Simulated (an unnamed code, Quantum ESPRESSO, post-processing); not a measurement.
# Work function of Li(100), 5 layers, one monolayer of Al on hollow sites, part 2 of 2

Wanted: work functions and the surface dipole of Li(100), 5 layers, one monolayer of Al on hollow sites at several levels, with their cost.

Quantum ESPRESSO 7.5; plane-wave DFT, PBE, GBRV ultrasoft pseudopotentials; geometry and cross-check by the unnamed code with PAW datasets.

So far. Step 9 (Self-consistent run: PBEsol, PseudoDojo norm-conserving): The upper face goes from 4.032 eV (PBE, GBRV) to 4.083 eV, a change of +0.051 eV. Step 11 (Self-consistent run: LDA, GBRV ultrasoft): The upper face goes from 4.032 eV (PBE, GBRV) to 4.184 eV, a change of +0.152 eV.

**12. Self-consistent run: no dipole correction**

What happens without any correction? The same slab is run as a plain periodic cell.

Level of this step: plane-wave DFT, PBE, GBRV ultrasoft pseudopotentials (Quantum ESPRESSO 7.5).

The input, nodip.in:

```
&control
  prefix = 'nodip'
  outdir = './out'
  pseudo_dir = './pseudo'
  calculation = 'scf'
  tprnfor = .true.
/
&system
  ibrav = 0
  nat = 6
  ntyp = 2
  ecutwfc = 40
  ecutrho = 200
  occupations = 'smearing'
  smearing = 'mv'
  degauss = 0.02
/
&electrons
  conv_thr = 1e-07
  mixing_beta = 0.4
  electron_maxstep = 120
  mixing_mode = 'local-TF'
/
ATOMIC_SPECIES
  Li  6.9400  li_pbe_v1.4.uspp.F.UPF
  Al  26.9815  al_pbe_v1.uspp.F.UPF
CELL_PARAMETERS angstrom
  3.49000000000000 0.00000000000000 0.00000000000000
  0.00000000000000 3.49000000000000 0.00000000000000
  0.00000000000000 0.00000000000000 25.98000000000000
ATOMIC_POSITIONS crystal
  Li  0.000000000000 0.000000000000 0.319476520400
  Li  0.500000000000 0.500000000000 0.386643572000
  Li  0.000000000000 0.000000000000 0.453810623600
  Li  0.500000000000 0.500000000000 0.517631536948
  Li  0.000000000000 0.000000000000 0.582523160558
  Al  0.500000000000 0.500000000000 0.630993811146
K_POINTS automatic
  8 8 1 0 0 0
```

Command:

```
$ OMP_NUM_THREADS=1 mpirun -n 2 pw.x -nk 2 -in nodip.in > nodip.out
```

**13. Electrostatic potential**

The input, nodip.pot.in:

```
&inputpp
  prefix = 'nodip'
  outdir = './out'
  filplot = 'nodip.pot.dat'
  plot_num = 11
/
```

Command:

```
$ OMP_NUM_THREADS=1 mpirun -n 2 pp.x -in nodip.pot.in > nodip.pot.out
```

Electrostatic potential energy of an electron; zero at the Fermi level. The potential energy, planar mean by z:

| z (Å) | potential energy, planar mean (eV) |
| --- | --- |
| 0.0 | 3.37 |
| 0.5 | 3.33 |
| 1.0 | 3.29 |
| 1.5 | 3.24 |
| 2.0 | 3.20 |
| 2.5 | 3.16 |
| 3.0 | 3.12 |
| 3.5 | 3.07 |
| 4.0 | 3.03 |
| 4.5 | 2.99 |
| 5.0 | 2.93 |
| 5.5 | 2.86 |
| 6.0 | 2.74 |
| 6.5 | 2.51 |
| 7.0 | 2.00 |
| 7.5 | 0.940 |
| 8.0 | -0.937 |
| 8.5 | -1.09 |
| 9.0 | 0.397 |
| 9.5 | 0.116 |
| 10.0 | -0.872 |
| 10.5 | -0.172 |
| 11.0 | 0.644 |
| 11.5 | -0.588 |
| 12.0 | -0.785 |
| 12.5 | 0.338 |
| 13.0 | -0.343 |
| 13.5 | -0.920 |
| 14.0 | 0.193 |
| 14.5 | 0.469 |
| 15.0 | -1.08 |
| 15.5 | -2.48 |
| 16.0 | -5.59 |
| 16.5 | -7.07 |
| 17.0 | -2.03 |
| 17.5 | 1.92 |
| 18.0 | 3.35 |
| 18.5 | 3.78 |
| 19.0 | 3.89 |
| 19.5 | 3.90 |
| 20.0 | 3.87 |
| 20.5 | 3.83 |
| 21.0 | 3.79 |
| 21.5 | 3.75 |
| 22.0 | 3.71 |
| 22.5 | 3.66 |
| 23.0 | 3.62 |
| 23.5 | 3.58 |
| 24.0 | 3.54 |
| 24.5 | 3.49 |
| 25.0 | 3.45 |
| 25.5 | 3.41 |

The vacuum now slopes by 84 meV/Å: the images' field stands in it, and it also polarises the slab.

**14. All levels side by side**

All levels:

| level | upper face (eV) | lower face (eV) | dipole (e Å) | CPU time (s) |
| --- | --- | --- | --- | --- |
| QE PBE GBRV, sawtooth | 4.037 | 2.83 | -0.08126 | - |
| QE PBE GBRV, ESM bc1 | 4.032 | 2.837 | - | - |
| QE PBEsol PseudoDojo norm-conserving, ESM bc1 | 4.083 | 2.856 | - | - |
| QE LDA GBRV ultrasoft, ESM bc1 | 4.184 | 2.93 | - | - |
| QE PBE GBRV, periodic uncorrected (sloping vacuum, so no single level) | 3.662 | 3.161 | - | - |
| unnamed-code PBE PAW, sawtooth (time of the whole relaxation) | 4.06 | 2.875 | -0.07978 | 24.21 |

The times are CPU seconds on a shared host.

**15. Ground state, with K_POINTS = [5, 5, 1], mixing_mode = TF, mixing_beta = 0.2 and electron_maxstep = 80**

A sensitivity test on the input.

The input, esm.w0.in:

```
&control
  prefix = 'esm.w0'
  outdir = './out'
  pseudo_dir = './pseudo'
  calculation = 'scf'
  tprnfor = .true.
/
&system
  ibrav = 0
  nat = 6
  ntyp = 2
  ecutwfc = 40
  ecutrho = 200
  occupations = 'smearing'
  smearing = 'mv'
  degauss = 0.02
  assume_isolated = 'esm'
  esm_bc = 'bc1'
/
&electrons
  conv_thr = 1e-07
  mixing_beta = 0.2
  electron_maxstep = 80
  mixing_mode = 'TF'
/
ATOMIC_SPECIES
  Li  6.9400  li_pbe_v1.4.uspp.F.UPF
  Al  26.9815  al_pbe_v1.uspp.F.UPF
CELL_PARAMETERS angstrom
  3.49000000000000 0.00000000000000 0.00000000000000
  0.00000000000000 3.49000000000000 0.00000000000000
  0.00000000000000 0.00000000000000 25.98000000000000
ATOMIC_POSITIONS crystal
  Li  0.000000000000 0.000000000000 -0.155758645373
  Li  0.500000000000 0.500000000000 -0.088591593773
  Li  0.000000000000 0.000000000000 -0.021424542173
  Li  0.500000000000 0.500000000000 0.042396371175
  Li  0.000000000000 0.000000000000 0.107287994785
  Al  0.500000000000 0.500000000000 0.155758645373
K_POINTS automatic
  5 5 1 0 0 0
```

Command:

```
$ OMP_NUM_THREADS=1 mpirun -n 2 pw.x -nk 2 -in esm.w0.in > esm.w0.out
```

The run ended without convergence. The estimated SCF accuracy went from 56 Ry in the first cycle kept to 5.6e-07 Ry at best and 5.6e-07 Ry in the last.

More iterations help only where the error still falls; otherwise the mixing, the start or the set-up has to change.

**16. The arithmetic**

In the first self-consistent run, on its own zero, the Fermi level is -1.371 eV and the upper vacuum level 2.666 eV: φ = 2.666 − (-1.371) = 4.037 eV.

The dipole of -0.3903 D is -0.0813 e Å (1 D = 0.20819 e Å). A dipole layer steps the potential by e p/(ε₀A), with e/ε₀ = 180.95 V Å: 180.95 × 0.0813 / 12.180 = 1.207 eV, against 1.207 eV between the two work functions.

**17. What came out**

* work function of the covered face, PBE, GBRV: 4.04 eV
* work function of the bare face, PBE, GBRV: 2.83 eV
* covered face by ESM: 4.03 eV
* dipole along the normal: -0.0813 e·Å
* covered face by the unnamed code: 4.06 eV

What this shows: At the first level (PBE, GBRV ultrasoft) the work function comes to 4.04 eV on the upper face and 2.83 eV on the lower. The Al layer ends 1.26 Å above the top metal plane and raises the work function by 1.21 eV against the bare face. This is the step −180.95 p/A = +1.21 eV of the slab's dipole p = -0.08126 e Å, which the dipole correction builds in. The bare face is held at bulk positions, so it is no relaxed clean surface. ESM differs from the periodic treatment by -5 meV on the upper face and +7 meV on the lower. Over the levels tried, the uncorrected run apart, the upper face spans 4.03 eV (QE PBE GBRV, ESM bc1) to 4.18 eV (QE LDA GBRV ultrasoft, ESM bc1). Without a correction the vacuum potential slopes by 84 meV/Å, so no single vacuum level can be read. Quantum ESPRESSO and the unnamed code give 4.04 and 4.06 eV for the upper face, which agree. The unnamed code ran with Fermi-Dirac smearing of 0.1 eV against cold smearing of 0.02 Ry, which alone can move a level by some tens of meV. With 8×8 points and so few layers the values hold to some 0.05 to 0.1 eV. The slab is cut at a tabulated measured bulk lattice constant, given to two decimals, at low temperature. A full 1×1 monolayer may not be the stable structure at this coverage.

[Logs are printed without paths, hosts, clocks, repeated set-up lines and the standing remarks that a program may print on its own settings, such as how far it seeks lower states.]

[Hosts, paths, dates, database ids (printed as entryN), source tags and the programs' standing remarks are cut or masked in the printed files.]

[Maps of the electrostatic potential energy from the unnamed code leave out the sawtooth potential of an applied field or a dipole correction, so their vacuum need not be flat; planar profiles and work functions include it.]
